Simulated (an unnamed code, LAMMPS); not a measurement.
# Glassy 63B2O3-37K2O (mol %) (128 atoms): where an added charge goes, part 2 of 4

Does an extra electron or hole in glassy 63B2O3-37K2O (mol %) (128 atoms) stay spread out, or do the atoms trap it?

unnamed code; Kohn-Sham DFT, PBE, PAW (set soft_2), plane waves.

The cell: 38 B, 22 K and 68 O. The quench rate of 50 K/ps is many orders above laboratory rates. The starting topology of bonds comes from the classical model. The Brillouin zone is sampled at Γ only, in a cell whose shortest periodic width is 12 Å.

So far. Step 2 (Single point at the start): The r.m.s. force at the start is 1.00 eV/Å. Step 3 (Relaxation): The relaxation converged after 44 steps, 23.0 eV below its start, with a largest force component of 0.043 eV/Å.

## 4. Single point at the relaxed geometry

The electronic structure is read at the final geometry, in a run of its own.

The input, input.yaml:

```yaml
crystal:
  lattice:
    - [12.32522, 0.0, 0.0]
    - [0.0, 12.32522, 0.0]
    - [0.0, 0.0, 12.32522]
  atoms:
    - { symbol: B, position: [0.1685, 0.12471, 0.47714] }
    - { symbol: B, position: [0.17875, 0.64299, 0.23177] }
    - { symbol: B, position: [0.85715, 0.40193, 0.4772] }
    - { symbol: B, position: [0.59281, 0.32167, 0.74645] }
    - { symbol: B, position: [0.90037, 0.55829, 0.81952] }
    - { symbol: B, position: [0.44963, 0.20645, 0.45269] }
    [... 116 atom lines left out ...]
    - { symbol: O, position: [0.53502, 0.21217, 0.52174] }
    - { symbol: O, position: [0.89935, 0.66825, 0.83608] }
    - { symbol: O, position: [0.86203, 0.52406, 0.4353] }
    - { symbol: O, position: [0.86626, 0.67942, 0.55699] }
    - { symbol: O, position: [0.82783, 0.52261, 0.73931] }
    - { symbol: O, position: [0.90687, 0.31644, 0.8138] }
kpoints:
  mp_grid: { grid: [1, 1, 1] }
hamiltonian:
  xc: pbe
scf:
  occupations: { method: gaussian, width: 0.025 }
output:
  forces: true
  stress: true
  populations: intrinsic
  dos:
    method: { smearing: { sigma: 0.15 } }
    de: 0.1
    projected: { site_lists: { B: [B], K: [K], O: [O] } }
  eigenvalues: true
  write_density: true
  write_potential: true
  volumetric_format: npy
  elf: true
```

The run is started by

```console
> dft run input.yaml --threads 4 --pin off --max-ram 8192MiB --backend cpu --events-out ev --progress --plain --runs-dir out
```

Numbers of over 12 decimals in the logs are rounded to 6 here.

Log:

```text
[...]
Crystal: 128 atoms, lattice volume = 1872.337 Å³
Basis set: ecut = 420 eV, 36449 PW (Γ), exchange–correlation on 180×180×180 points (8 copies of the dense FFT grid, shifted against one another)
Bands: 488, of which v1, the nominal top of the filled ones, is band 360 counted from 1 (359 counted from 0)
Symmetry: 1 space group operations
[...]
k-points: 1
[...]
SCF iter   1: F=—  HF=-78452.404801 eV  |F-HF|=—  |Δ(HF+E_count)|=         —  Δρ=3.14e-3  dr2=2.89e-1  ethr=1.77e-3  ⟨swp⟩=7.0  Hψ=2332  notcnv=0  defer=81
[...]
SCF iter  11: F=-78452.388062 eV  HF=-78452.388062 eV  |F-HF|=3.07e-9  |Δ(HF+E_count)|=   1.82e-8  Δρ=7.45e-7  dr2=1.22e-8  ethr=1.39e-11  ⟨swp⟩=23.0  Hψ=4410  notcnv=0
SCF 1 converged in 11 iterations: F = -78452.388062 eV  dr2 = 1.22e-8
[...]
WARN: The input density's exchange-correlation potential varies sharply where the density is thin. Do not read a vacuum level from v_tot or v_xc, or from such a field of the output density. On a cell that repeats whose density bears no net charge and no dipole along the vacuum's axis use v_es (v_loc + v_h of the components); [...]
SCF converged after 11 iterations
Free energy (F): -78452.388062 eV
[...]
Internal energy: -78452.388062 eV  (E = F + TS)
E sigma→0 (E₀):  -78452.388062 eV
Fermi energy:    4.473588 eV
[...]
--- Forces (eV/Å), atoms counted from 1 ---
  atom   1  B     -0.02789631    -0.00908357     0.02577284
  atom   2  B     -0.01173850     0.00178527    -0.00049611
  atom   3  B      0.00619171    -0.00257500    -0.00270023
  atom   4  B     -0.00186019    -0.01789411     0.01591541
  atom   5  B      0.01040210     0.00658580     0.00626062
  atom   6  B      0.00604264    -0.00676264     0.00302186
  atom   7  B      0.00636810    -0.00061948     0.00417574
  atom   8  B      0.00402930     0.00869396    -0.00777583
  atom   9  B      0.01260747    -0.00492484     0.00906539
  atom  10  B      0.00900348    -0.00627545     0.00148239
  atom  11  B      0.00852281    -0.00308862    -0.00748169
  atom  12  B     -0.01107281    -0.00439151    -0.00201928
  atom  13  B     -0.00708973     0.01336543    -0.01096080
  atom  14  B      0.00930949    -0.00533932    -0.01008908
[...]
atom 127  O     -0.01188365     0.00731635    -0.00706256
  atom 128  O     -0.00223733    -0.00425236    -0.01004271
  max |Σ_I F_I| component: 1.99e-5 eV/Å
--- Stress (GPa, compression-positive) ---
       -0.142333       0.096550      -0.194972
        0.096560      -1.301751      -0.214065
       -0.194976      -0.214073      -0.434644
  P = ⅓ Tr σ = -0.6262 GPa (-6.262 kbar)
--- Band table (eV) ---
[...]
--- intrinsic populations: 128 sites ---
  site symbol       q [e]
     0      B      2.4945
     1      B      2.4755
     2      B      2.4135
[...]
127      O      6.5451
  spilling = 0.000000 (of n_electrons = 720.000000)
```

The job ended after 32 s (4 threads of Intel Xeon Platinum 8375C at 2.90GHz (Ice Lake), shared host; peak memory 3 GiB; 2 min of CPU time).

The program notes that the exchange-correlation potential is rough where the density is thin.

Read from the output:

* free energy: -78452.3881 eV
* free energy per atom: -612.9093 eV/atom
* SCF cycles: 11
* pressure: -0.6262 GPa
* r.m.s. force component: 0.00882 eV/Å
* longest force: 0.04605 eV/Å
* Fermi energy: 4.474 eV
* gap (highest filled to lowest empty level): 2.004 eV

Intrinsic-atomic-orbital charges by element and coordination:

| element | coordination | atoms | mean charge (e) | spread | least | most |
| --- | --- | --- | --- | --- | --- | --- |
| B | all | 38 | 0.546 | 0.0441 | 0.459 | 0.622 |
| B | 3 | 29 | 0.543 | 0.0479 | 0.459 | 0.622 |
| B | 4 | 9 | 0.556 | 0.0262 | 0.516 | 0.590 |
| K | all | 22 | 0.883 | 0.0136 | 0.857 | 0.923 |
| K | 3 | 2 | 0.892 | 0.0026 | 0.889 | 0.894 |
| K | 5 | 6 | 0.876 | 0.0135 | 0.857 | 0.899 |
| K | 6 | 8 | 0.881 | 0.0088 | 0.872 | 0.897 |
| K | 7 | 3 | 0.895 | 0.0196 | 0.879 | 0.923 |
| K | 8 | 2 | 0.886 | 0.0092 | 0.877 | 0.895 |
| K | 9 | 1 | 0.877 | 0 | 0.877 | 0.877 |
| O | all | 68 | -0.591 | 0.152 | -0.999 | -0.381 |
| O | 2 | 5 | -0.458 | 0.0121 | -0.474 | -0.437 |
| O | 3 | 26 | -0.513 | 0.0753 | -0.846 | -0.381 |
| O | 4 | 21 | -0.587 | 0.113 | -0.877 | -0.494 |
| O | 5 | 15 | -0.755 | 0.167 | -0.999 | -0.506 |
| O | 6 | 1 | -0.889 | 0 | -0.889 | -0.889 |

States in the cell by windows of 1 eV, zero at the Fermi level; the larger projections on atomic orbitals stand beside the total:

| from (eV) | to (eV) | total | O p | B p | K s |
| --- | --- | --- | --- | --- | --- |
| -10 | -9 | 25.2 | 17.2 | 4.6 | 0.0 |
| -9 | -8 | 29.6 | 20.0 | 7.6 | 0.0 |
| -8 | -7 | 27.6 | 18.9 | 7.3 | 0.0 |
| -7 | -6 | 25.8 | 18.4 | 5.3 | 0.1 |
| -6 | -5 | 46.0 | 35.0 | 7.0 | 0.4 |
| -5 | -4 | 55.8 | 46.8 | 5.3 | 0.4 |
| -4 | -3 | 70.1 | 64.0 | 3.0 | 0.5 |
| -3 | -2 | 71.8 | 68.2 | 1.4 | 0.4 |
| -2 | -1 | 27.0 | 25.7 | 0.4 | 0.2 |
| -1 | 0 | 1.1 | 1.1 | 0.0 | 0.0 |
| 0 | 1 | 1.2 | 0.0 | 0.0 | 1.0 |
| 1 | 2 | 4.2 | 0.2 | 0.0 | 3.3 |
| 2 | 3 | 7.7 | 0.3 | 0.1 | 5.4 |
| 3 | 4 | 22.8 | 2.0 | 6.2 | 7.5 |
| 4 | 5 | 47.7 | 5.6 | 16.0 | 5.9 |

Between -26 and -10 eV lie 296 more states.

The stored curve holds about 676 of the 720 electrons; the rest, give or take the few that broadening carries across the Fermi level, lie in deeper levels below its range.

The levels nearest the highest filled one (over half full), pooled over k-points and spins:

| level less the highest filled one (eV) | occupation |
| --- | --- |
| -0.624 | 2 |
| -0.558 | 2 |
| -0.311 | 2 |
| -0.234 | 2 |
| -0.0711 | 2 |
| 0 | 2 |
| 2.00 | 0 |
| 2.74 | 0 |
| 2.98 | 0 |
| 3.36 | 0 |
| 3.68 | 0 |
| 3.82 | 0 |

ELF in the ac plane at fractional y = 0.398, with atoms of B and K and O within 0.2 Å of it. It is the smooth field of the valence electrons, not physical close to the nuclei.

Values, 13 rows by 16 columns, each cell a mean:
```
0.21 0.04 0.02 0.01 0.04 0.08 0.23 0.17 0.15 0.10 0.03 0.48 0.73 0.74 0.30 0.34
0.07 0.01 0.02 0.21 0.38 0.15 0.68 0.44 0.22 0.53 0.10 0.17 0.48 0.36 0.22 0.27
0.03 0.16 0.15 0.50 0.79 0.27 0.14 0.18 0.18 0.17 0.46 0.65 0.20 0.08 0.32 0.15
0.21 0.66 0.69 0.28 0.29 0.11 0.22 0.76 0.72 0.32 0.69 0.69 0.49 0.16 0.07 0.04
0.13 0.43 0.32 0.41 0.24 0.16 0.23 0.56 0.69 0.17 0.23 0.35 0.53 0.65 0.20 0.01
0.25 0.03 0.17 0.60 0.35 0.67 0.71 0.51 0.29 0.20 0.03 0.35 0.73 0.70 0.30 0.34
0.59 0.26 0.26 0.12 0.13 0.48 0.65 0.33 0.09 0.07 0.01 0.08 0.34 0.34 0.46 0.80
0.23 0.64 0.69 0.58 0.04 0.03 0.06 0.02 0.16 0.26 0.06 0.23 0.67 0.52 0.24 0.41
0.08 0.59 0.69 0.36 0.03 0.02 0.07 0.17 0.30 0.34 0.22 0.12 0.36 0.25 0.05 0.11
0.13 0.08 0.11 0.02 0.04 0.03 0.42 0.73 0.69 0.29 0.68 0.36 0.06 0.06 0.11 0.45
0.14 0.71 0.76 0.29 0.21 0.36 0.33 0.70 0.64 0.18 0.23 0.09 0.45 0.74 0.34 0.06
0.21 0.80 0.80 0.38 0.61 0.72 0.60 0.27 0.31 0.08 0.01 0.08 0.49 0.71 0.42 0.06
0.36 0.22 0.34 0.08 0.55 0.71 0.33 0.50 0.71 0.28 0.02 0.27 0.56 0.32 0.10 0.46
```
Columns run along a (12.3 Å), rows up along c (12.3 Å). Atoms in or near the plane, at fractional coordinates: B at (0.86, 0.48), B at (0.91, 0.91), B at (0.58, 0.29), B at (0.44, 0.11), K at (0.13, 0.13), O at (0.13, 0.39), O at (0.79, 0.95), O at (0.81, 0.58), O at (0.69, 0.74), O at (0.48, 0.22).

Valence density in the ac plane at fractional y = 0.398, with atoms of B and K and O within 0.2 Å of it. It is the smooth field of the valence electrons, not physical close to the nuclei.

Ten steps, logarithmic in the rise over the least value, from '0' (0.0 e/Å³) to '9' (6.3 e/Å³), each cell a mean:
```
32100000000111122221000014799754444
21000000000013443211110013799764444
21000011111124554222221002355444553
10000013443223443223321111111234442
00111224565311222122223454311123321
01344444554210124543336898532122210
02467654321100247886446899653211000
02456543211001257986323566554321000
01233334432223346764211223567641000
00001234443467655543210013699963100
21000123334589865332110002589863333
53211111123467753211100001346655566
54334321001233321000000001234445677
33468863100000000001110001355544444
12589974100000000012321112355432111
01368753100000000123443211233210000
11123321000000123444455432111000111
10001100001001368876555532100000122
11133321001112479985434321112221111
02477753112333468864211110135653110
13689874235776555532000000247764210
12578863247998655432100001245653111
22245431135776545553100012344321122
32111100012333234443100013566432334
```
Columns run along a (12.3 Å), rows up along c (12.3 Å). Atoms in or near the plane, at fractional coordinates: B at (0.86, 0.48), B at (0.91, 0.91), B at (0.58, 0.29), B at (0.44, 0.11), K at (0.13, 0.13), O at (0.13, 0.39), O at (0.79, 0.95), O at (0.81, 0.58), O at (0.69, 0.74), O at (0.48, 0.22).

The highest filled and lowest empty levels differ by 2.00 eV (at Γ alone); a semilocal functional tends to put such gaps too low. In a disordered cell it changes from sample to sample, and tail or defect levels can set it. Mean intrinsic-atomic-orbital charges: B +0.55, K +0.88, O -0.59 e. The largest share in the top eV of filled states is O p (97 % of the projected weight), and in the lowest eV of empty states K s (88 % of the projected weight).

## 5. An extra electron, atoms held

The electron count changes by one with the atoms held: a vertical process, on a uniform background, with spin and a narrow Fermi–Dirac smearing. Its energy against the neutral cell hangs on the program's zero of potential.

The input, input.yaml:

```yaml
crystal:
  lattice:
    - [12.32522, 0.0, 0.0]
    - [0.0, 12.32522, 0.0]
    - [0.0, 0.0, 12.32522]
  atoms:
    [... the 128 atom lines of step 4 ...]
total_charge: -1
kpoints:
  mp_grid: { grid: [1, 1, 1] }
hamiltonian:
  xc: pbe
scf:
  occupations: { method: fermi_dirac, width: 0.01 }
  lower_state_search: "off"
output:
  forces: true
  stress: true
  populations: true
  dos:
    method: { smearing: { sigma: 0.15 } }
    de: 0.1
    projected: { site_lists: { B: [B], K: [K], O: [O] } }
  eigenvalues: true
  write_density: true
  write_potential: true
  volumetric_format: npy
magnetization:
  spin_polarized: true
  initial_magnetization: 1
```

Log:

```text
[...]
Crystal: 128 atoms, lattice volume = 1872.337 Å³
Basis set: ecut = 420 eV, 36449 PW (Γ), exchange–correlation on 180×180×180 points (8 copies of the dense FFT grid, shifted against one another)
Bands: 489, of which v1, the nominal top of the filled ones, is band 361 counted from 1 (360 counted from 0)
Symmetry: 1 space group operations
[...]
k-points: 1
[...]
Starting moments: Σ|m| = 1 μB on 128 of 128 sites
[...]
SCF iter   1: F=—  HF=-78490.251243 eV  |F-HF|=—  |Δ(HF+E_count)|=         —  Δρ=3.57e-2 (↑3.52e-2 ↓3.57e-2)  dr2=1.23e2  dr2_m=9.63e-3  M=1.000 μB ∫|m|=1.010 μB  β_m=1.00  ethr=3.10e-3  ⟨swp⟩=7.0  Hψ=4424  notcnv=0  defer=206
[...]
spin=Collinear: Resta preconditioning applied to the charge; magnetization (m = ρ↑ − ρ↓) channel mixes plain (no charge-response kernel on spin).
SCF iter   2: F=—  HF=-78464.909458 eV  |F-HF|=—  |Δ(HF+E_count)|=         —  Δρ=2.24e-2 (↑2.23e-2 ↓2.24e-2)  dr2=5.24e1  dr2_m=3.96e-4  M=1.000 μB ∫|m|=1.025 μB  β_m=0.30  ethr=3.10e-3  ⟨swp⟩=2.5  Hψ=1684  notcnv=0  defer=245
[...]
SCF iter   8: F=—  HF=-78446.962302 eV  |F-HF|=—  |Δ(HF+E_count)|=   2.59e-2  Δρ=3.15e-4 (↑3.15e-4 ↓2.72e-4)  dr2=7.65e-3  dr2_m=5.11e-4  M=1.000 μB ∫|m|=1.010 μB  β_m=0.30  ethr=4.54e-6  ⟨swp⟩=4.0  Hψ=1310  notcnv=0  defer=244
[...]
spin-set hold released at iteration 8 (site moments contracting): the magnetisation degrees of freedom join the quasi-Newton model from the next iteration; the mixer history was flushed
SCF iter   9: F=—  HF=-78446.965024 eV  |F-HF|=—  |Δ(HF+E_count)|=   2.72e-3  Δρ=2.33e-4 (↑2.33e-4 ↓1.82e-4)  dr2=5.72e-3  dr2_m=2.94e-4  M=1.000 μB ∫|m|=1.011 μB  β_m=0.65  ethr=1.06e-6  ⟨swp⟩=3.0  Hψ=1009  notcnv=0  defer=244
SCF iter  10: F=—  HF=-78446.962819 eV  |F-HF|=—  |Δ(HF+E_count)|=   2.21e-3  Δρ=1.10e-4 (↑1.10e-4 ↓9.20e-5)  dr2=2.29e-3  dr2_m=4.15e-6  M=1.000 μB ∫|m|=1.009 μB  β_m=0.75  ethr=7.94e-7  ⟨swp⟩=4.5  Hψ=1412  notcnv=0  defer=244
[...]
SCF iter  17: F=-78446.971766 eV  HF=-78446.971766 eV  |F-HF|=2.96e-8  |Δ(HF+E_count)|=   3.97e-7  Δρ=1.03e-6 (↑9.82e-7 ↓1.03e-6)  dr2=9.20e-8  dr2_m=7.63e-10  M=0.998 μB ∫|m|=1.007 μB  β_m=0.81  ethr=1.39e-11  ⟨swp⟩=23.5  Hψ=9640  notcnv=0
SCF iter  18: F=-78446.971766 eV  HF=-78446.971766 eV  |F-HF|=6.69e-10  |Δ(HF+E_count)|=   1.24e-7  Δρ=6.16e-7 (↑6.16e-7 ↓5.74e-7)  dr2=3.11e-8  dr2_m=1.91e-10  M=0.998 μB ∫|m|=1.007 μB  ethr=1.28e-11  ⟨swp⟩=8.0  Hψ=5766  notcnv=0
SCF 1 converged in 18 iterations: F = -78446.971766 eV  dr2 = 3.11e-8
[...]
SCF converged after 18 iterations
Magnetization: 0.9984 μB (360.9992 up, 360.0008 down)
Absolute magnetization: 1.0085 μB (∫|ρ↑−ρ↓|, with the PAW one-centre terms)
[...]
Per-site moments (μB) at R_I (Å): [(0.000140441, 0.556852), (0.000124318, 0.545219), (7.120193247138442e-6, 0.596193), (3.299158091141573e-5, 0.606391), (1.5269814022860727e-5, 0.565382), [...]
Free energy (F): -78446.971766 eV
[...]
Internal energy: -78446.971638 eV  (E = F + TS)
E sigma→0 (E₀):  -78446.971702 eV
Entropy (-TS):   -0.000128 eV (-0.001 meV/atom)
Fermi energy:    5.519490 eV
[...]
Σ components = -78446.971766   (vs F -78446.971766, Δ=0.00e0)
--- Forces (eV/Å), atoms counted from 1 ---
  atom   1  B      0.08760848    -0.15990540     0.11236265
  atom   2  B      0.03651581     0.20955890    -0.07846417
  atom   3  B     -0.00576282     0.06258595     0.03762872
  atom   4  B     -0.10925216    -0.02393662     0.01389239
[...]
atom 128  O     -0.01091952    -0.00757925    -0.00297850
  max |Σ_I F_I| component: 4.41e-5 eV/Å
--- Stress (GPa, compression-positive) ---
       -0.256330       0.092662      -0.156136
        0.092672      -1.451970      -0.159874
       -0.156139      -0.159881      -0.650338
  P = ⅓ Tr σ = -0.7862 GPa (-7.862 kbar)
--- Band table (eV) ---
[...]
--- Löwdin populations: 128 sites ---
  site symbol       q [e]    m [muB]
     0      B      2.4786     0.0001
     1      B      2.4571     0.0002
     2      B      2.3973     0.0001
[...]
127      O      6.4824     0.0001
  spilling = 0.007722 (of n_electrons = 721.000000)
```

Elapsed: 86 s, on 4 threads; peak memory 4.8 GiB.

An extra electron, atoms held: the energy stands 5.42 eV above that of the reference, with a moment of 1.00 μB.

The levels nearest the highest filled one (over half full), pooled over k-points and spins:

| level less the highest filled one (eV) | occupation |
| --- | --- |
| -2.10 | 1 |
| -2.03 | 1 |
| -2.03 | 1 |
| 0 | 0.999 |
| 0.143 | 0.001 |
| 0.730 | 0 |
| 0.797 | 0 |
| 0.878 | 0 |

Spin density in the ac plane at fractional y = 0.398, with atoms of B and K and O within 0.2 Å of it.

Values in units of 1e-4 e/Å³, 13 rows by 16 columns, each cell a mean:
```
0.1 0.6 1.0 0.7 0.6 1.3 3.3 1.7 0.4 0.2 0.1 0.0 0.3 0.1 0.2 0.1
0.2 0.6 0.7 0.2 0.3 1.9 8.9 3.0 0.3 0.1 0.1 0.0 0.1 0.1 0.0 0.1
0.1 0.2 0.1 0.1 0.4 0.4 1.1 0.4 0.1 0.0 0.2 0.2 0.1 0.1 0.0 0.0
0.2 0.2 0.0 0.0 0.0 0.3 0.2 4.5 4.9 0.0 1.7 1.2 0.2 0.4 0.2 0.1
0.2 0.2 0.0 0.0 0.1 0.2 0.0 1.2 0.9 0.2 0.1 0.0 0.2 0.2 0.1 0.1
0.1 0.2 0.2 0.1 0.1 0.0 0.3 0.9 2.6 1.1 0.3 0.1 0.3 0.3 0.0 0.0
0.0 0.2 0.1 0.2 0.3 0.2 0.3 0.6 1.3 0.9 0.4 0.1 0.0 0.0 0.0 0.0
0.1 0.1 1.3 0.1 0.4 0.5 0.4 0.5 0.6 0.5 0.3 0.1 0.0 0.0 0.2 0.1
0.2 0.1 0.7 0.2 0.6 0.7 0.4 0.3 0.5 0.6 0.2 0.1 0.1 0.1 0.1 0.1
0.2 0.3 0.3 0.4 0.6 0.5 0.2 1.6 0.0 0.2 0.1 0.1 0.1 0.1 0.1 0.1
0.3 0.2 0.5 0.2 0.5 0.8 0.3 1.5 0.0 0.2 0.2 0.1 0.0 0.0 0.1 0.3
0.1 0.4 1.0 0.1 0.4 4.2 0.4 0.1 0.1 0.2 0.2 0.2 0.1 0.0 0.1 0.3
0.0 0.2 0.5 0.5 0.2 1.8 0.2 0.3 0.2 0.2 0.2 0.2 0.1 0.0 0.1 0.0
```
Columns run along a (12.3 Å), rows up along c (12.3 Å). Atoms in or near the plane, at fractional coordinates: B at (0.86, 0.48), B at (0.91, 0.91), B at (0.58, 0.29), B at (0.44, 0.11), K at (0.13, 0.13), O at (0.13, 0.39), O at (0.79, 0.95), O at (0.81, 0.58), O at (0.69, 0.74), O at (0.48, 0.22).

[end of part 2 of 4]

[Logs are printed without paths, hosts, clocks, repeated set-up lines and the standing remarks that a program may print on its own settings, such as how far it seeks lower states.]

[Hosts, paths, dates, database ids (printed as entryN), source tags and the programs' standing remarks are cut or masked in the printed files.]
